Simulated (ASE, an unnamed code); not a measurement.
# Wurtzite SiC, size series (588 atoms): support functions against a reference, part 2 of 2

Wanted: errors and times of a linear-scaling basis for wurtzite SiC, size series (588 atoms). A setting counts as converged where the r.m.s. difference of forces stays under 1 % of the r.m.s. force.

unnamed code; Kohn-Sham DFT, PBE, PAW (set soft_2), plane waves.

The cell: 294 Si and 294 C. Only the Γ point is sampled, in a cell whose shortest periodic width is 15 Å.

So far. Step 3 (Support functions medium): Forces differ from the reference by 0.52 meV/Å r.m.s., 0.02 % of their size, well within a tolerance of 1 %; the energy by -1.8 meV/atom. The two runs also began from different starting densities, which bears on cycles and time. Step 4 (Truncated density matrix): Forces differ from the reference by 0.51 meV/Å r.m.s., 0.020 % of their size, well within a tolerance of 1 %; the energy by -1.8 meV/atom.

## (6) What the reference run shows (continued)

States in the cell by windows of 1 eV, zero at the Fermi level; some projections on atomic orbitals stand beside the total:

| from (eV) | to (eV) | total | C p | Si p | Si s | C s |
| --- | --- | --- | --- | --- | --- | --- |
| -14 | -13 | 113.4 | 9.2 | 32.0 | 27.2 | 44.4 |
| -13 | -12 | 135.3 | 9.7 | 39.4 | 25.8 | 59.8 |
| -12 | -11 | 146.8 | 7.8 | 47.6 | 17.1 | 73.5 |
| -11 | -10 | 70.2 | 3.0 | 24.3 | 4.3 | 38.1 |
| -10 | -9 | 14.4 | 7.1 | 3.3 | 3.4 | 0.6 |
| -9 | -8 | 128.3 | 64.4 | 21.5 | 35.7 | 6.2 |
| -8 | -7 | 160.9 | 79.3 | 27.7 | 39.5 | 13.5 |
| -7 | -6 | 200.7 | 101.4 | 52.8 | 24.0 | 21.0 |
| -6 | -5 | 143.8 | 79.3 | 40.8 | 12.1 | 10.5 |
| -5 | -4 | 239.3 | 141.5 | 69.6 | 14.9 | 11.0 |
| -4 | -3 | 278.3 | 177.2 | 78.2 | 10.2 | 9.5 |
| -3 | -2 | 279.8 | 194.6 | 68.5 | 6.4 | 5.8 |
| -2 | -1 | 233.6 | 173.6 | 48.5 | 3.5 | 3.5 |
| -1 | 0 | 83.9 | 68.7 | 11.1 | 0.7 | 0.9 |
| 0 | 1 | 0.9 | 0.8 | 0.1 | 0.0 | 0.0 |
| 1 | 2 | 11.9 | 2.4 | 6.1 | 0.5 | 0.7 |
| 2 | 3 | 96.3 | 13.6 | 41.9 | 10.1 | 15.0 |
| 3 | 4 | 154.7 | 27.5 | 66.6 | 14.0 | 19.2 |
| 4 | 5 | 232.6 | 37.8 | 98.4 | 27.1 | 27.5 |

The curve was stored every 0.10 eV, coarse against its broadening of 0.08 eV, so these counts are rough.

With fixed occupations the program's Fermi level is the highest filled level; weight inside the gap is the broadening of levels at its edges.

Between -17 and -14 eV lie 122 more states.

Not all projections were asked for or kept, so they needn't add up to the total.

The levels nearest the highest filled one (over half full), pooled over k-points and spins:

| level less the highest filled one (eV) | occupation |
| --- | --- |
| -0.241 | 2 |
| -0.218 | 2 |
| -0.18 | 2 |
| -0.127 | 2 |
| -0.0862 | 2 |
| 0 | 2 |
| 1.70 | 0 |
| 1.73 | 0 |
| 1.82 | 0 |
| 1.85 | 0 |
| 1.89 | 0 |
| 1.99 | 0 |

Mean Löwdin charges: C -0.99, Si +1.08 e (they miss 1.0 % of the electrons, so they add up to more than the cell's charge).

## (7) Local order

Bonds and neighbours are counted at the geometry of the runs.

Density 3.22 g/cm³, 10.34 Å³ an atom.

Pair distribution functions g(r), in bins of 0.1 Å:

| r (Å) | total | C-C | C-Si | Si-Si |
| --- | --- | --- | --- | --- |
| 1.45 | 0.01 | 0.00 | 0.03 | 0.00 |
| 1.55 | 0.05 | 0.00 | 0.09 | 0.00 |
| 1.65 | 0.47 | 0.00 | 0.94 | 0.00 |
| 1.75 | 1.54 | 0.00 | 3.09 | 0.00 |
| 1.85 | 3.30 | 0.00 | 6.61 | 0.00 |
| 1.95 | 2.67 | 0.00 | 5.34 | 0.00 |
| 2.05 | 1.03 | 0.00 | 2.05 | 0.00 |
| 2.15 | 0.17 | 0.00 | 0.34 | 0.00 |
| 2.25 | 0.03 | 0.00 | 0.07 | 0.00 |
| 2.35 | 0.00 | 0.00 | 0.00 | 0.00 |
| 2.45 | 0.00 | 0.00 | 0.00 | 0.00 |
| 2.55 | 0.00 | 0.00 | 0.00 | 0.00 |
| 2.65 | 0.00 | 0.02 | 0.00 | 0.00 |
| 2.75 | 0.10 | 0.16 | 0.00 | 0.23 |
| 2.85 | 0.48 | 1.07 | 0.01 | 0.82 |
| 2.95 | 2.05 | 3.83 | 0.11 | 4.15 |
| 3.05 | 3.67 | 6.90 | 0.38 | 7.01 |
| 3.15 | 3.25 | 5.96 | 0.62 | 5.79 |
| 3.25 | 1.44 | 2.44 | 0.46 | 2.39 |
| 3.35 | 0.44 | 0.37 | 0.51 | 0.36 |
| 3.45 | 0.81 | 0.08 | 1.55 | 0.08 |
| 3.55 | 1.68 | 0.00 | 3.36 | 0.00 |
| 3.65 | 1.83 | 0.01 | 3.65 | 0.00 |
| 3.75 | 0.97 | 0.00 | 1.94 | 0.00 |
| 3.85 | 0.20 | 0.00 | 0.40 | 0.00 |
| 3.95 | 0.03 | 0.01 | 0.05 | 0.00 |
| 4.05 | 0.04 | 0.06 | 0.03 | 0.05 |
| 4.15 | 0.27 | 0.41 | 0.11 | 0.44 |
| 4.25 | 0.96 | 1.21 | 0.77 | 1.11 |
| 4.35 | 1.67 | 1.72 | 1.56 | 1.83 |
| 4.45 | 1.49 | 1.23 | 1.73 | 1.26 |
| 4.55 | 0.91 | 0.50 | 1.36 | 0.41 |
| 4.65 | 0.93 | 0.07 | 1.77 | 0.10 |
| 4.75 | 1.19 | 0.01 | 2.35 | 0.03 |
| 4.85 | 0.76 | 0.11 | 1.43 | 0.06 |
| 4.95 | 0.40 | 0.32 | 0.46 | 0.35 |
| 5.05 | 0.39 | 0.69 | 0.08 | 0.69 |
| 5.15 | 0.70 | 1.46 | 0.00 | 1.33 |
| 5.25 | 1.43 | 2.79 | 0.00 | 2.93 |
| 5.35 | 1.82 | 3.61 | 0.04 | 3.59 |
| 5.45 | 1.18 | 2.03 | 0.33 | 2.05 |
| 5.55 | 0.85 | 0.60 | 1.10 | 0.61 |
| 5.65 | 0.90 | 0.26 | 1.56 | 0.23 |
| 5.75 | 1.02 | 0.74 | 1.26 | 0.80 |

Bonds by pair of elements; cutoffs follow the first minimum of g(r), held within bounds set by covalent radii, and pairs that aren't listed don't count as bonded (cutoffs were set anew for this text, so counts can differ from the run's own analysis):

| pair A-B | cutoff (Å) | bonds | mean length (Å) | spread (Å) | shortest (Å) | B about A | A about B |
| --- | --- | --- | --- | --- | --- | --- | --- |
| C-Si | 2.28 | 1176 | 1.89 | 0.111 | 1.44 | 4 | 4 |

How many atoms have how many bonded neighbours:

| element | mean | 4 |
| --- | --- | --- |
| C | 4 | 294 |
| Si | 4 | 294 |

Rings of the network by King's shortest-path rule, up to 12 atoms, one path for each pair of neighbours; H, halogens, alkali and alkaline-earth atoms are left out, and the last column divides by all other atoms, bonded or not:

| ring size (atoms) | rings | per network atom |
| --- | --- | --- |
| 6 | 1134 | 1.93 |

First main peaks of g(r), for some of the pairs, lie near 3.08 Å (C-C), 1.88 Å (C-Si) and 3.08 Å (Si-Si). By these cutoffs all C atoms have 4 and all Si atoms have 4 bonded neighbours. All rings counted have 6 atoms.

Local excerpt of 14 atoms (numbers count through the whole input) about Si239, which bears the longest force; x, y, z are measured from there.

| atom | x | y | z | distance (Å) | bonds | Fx | Fy | Fz (eV/Å) |
| --- | --- | --- | --- | --- | --- | --- | --- | --- |
| Si239 | 0.00 | 0.00 | 0.00 | 0.00 | 4 | -0.94 | 0.17 | 23.54 |
| C238 | -0.04 | -0.07 | -1.44 | 1.44 | 4 | -1.26 | 0.35 | -20.44 |
| C252 | -1.56 | 0.92 | 0.81 | 1.99 | 4 | -0.61 | -2.66 | 1.87 |
| C336 | 1.57 | 0.82 | 0.96 | 2.02 | 4 | -1.71 | 0.14 | -2.10 |
| C240 | -0.25 | -1.81 | 1.02 | 2.09 | 4 | 3.33 | 0.73 | -1.84 |
| Si333 | 1.40 | 0.80 | -2.19 | 2.72 | 4 | 0.07 | 1.19 | -2.48 |
| Si237 | -0.04 | -1.73 | -2.20 | 2.80 | 4 | -1.32 | -0.35 | -2.51 |
| Si249 | -1.64 | 0.90 | -2.24 | 2.92 | 4 | -0.81 | -0.32 | 0.50 |
| Si335 | 1.49 | 2.57 | 0.27 | 2.98 | 4 | -2.09 | 0.13 | -0.07 |
| Si323 | 3.04 | -0.05 | 0.33 | 3.06 | 4 | 0.54 | 0.64 | -1.23 |
| Si227 | 1.57 | -2.65 | 0.27 | 3.09 | 4 | -4.82 | -0.53 | -0.26 |
| Si251 | -1.61 | 2.63 | 0.34 | 3.10 | 4 | -0.82 | 0.38 | -2.07 |
| Si143 | -1.59 | -2.69 | 0.18 | 3.13 | 4 | 0.03 | -0.37 | 0.10 |
| Si155 | -3.14 | -0.16 | 0.31 | 3.16 | 4 | 0.05 | 2.94 | 0.62 |

The column of bonds counts only the pairs C-Si within 2.28 Å; other neighbours, such as metal atoms beside each other in a compound, aren't counted, and periodic images can show an atom twice.

## (8) Outcome

```json
{
 "free energy per atom": "-443.3339 eV/atom",
 "density": "3.219 g/cm³",
 "pressure": "9.254 GPa",
 "r.m.s. force component": "2.575 eV/Å",
 "gap (highest filled to lowest empty level)": "1.702 eV",
 "wall time of the 3 DFT runs": "25 s"
}
```

**Reading.** Against plane waves at 420 eV, the forces differ by 0.52 meV/Å (0.02 %) with support functions medium. Differences between support functions and plane waves include what basis error the plane-wave run still has.

Between filled and empty levels lie 1.70 eV at Γ alone; the mesh holds the band edges only if they fold onto it, so the gap at this level can be narrower or closed, while semilocal functionals tend to narrow gaps against experiment. With the cutoffs above, all C atoms have 4 and all Si atoms have 4 bonded neighbours.

**Limits.** The geometry was built by rule, was displaced at random and isn't relaxed at this level: its force components are 2.6 eV/Å r.m.s. The pressure of 9.3 GPa belongs to a cell and atoms that aren't relaxed at this level.

Wall times of the underlying runs (unnamed code, SiC, 588 atoms, k-mesh 1×1×1, cutoff 420 eV), all on 1 × NVIDIA GB200 (shared by up to 2 runs) with 32 threads of Arm Neoverse V2, shared host:

| run | level | runs | wall time |
| --- | --- | --- | --- |
| SCF and DOS | PBE | 1 | 8.6 s |
| SCF | PBE, medium-accuracy support functions | 2 | 8 to 8.2 s each |

[Logs are printed without paths, hosts, clocks, repeated set-up lines and the standing remarks that a program may print on its own settings, such as how far it seeks lower states.]

[Hosts, paths, dates, database ids (printed as entryN), source tags and the programs' standing remarks are cut or masked in the printed files.]
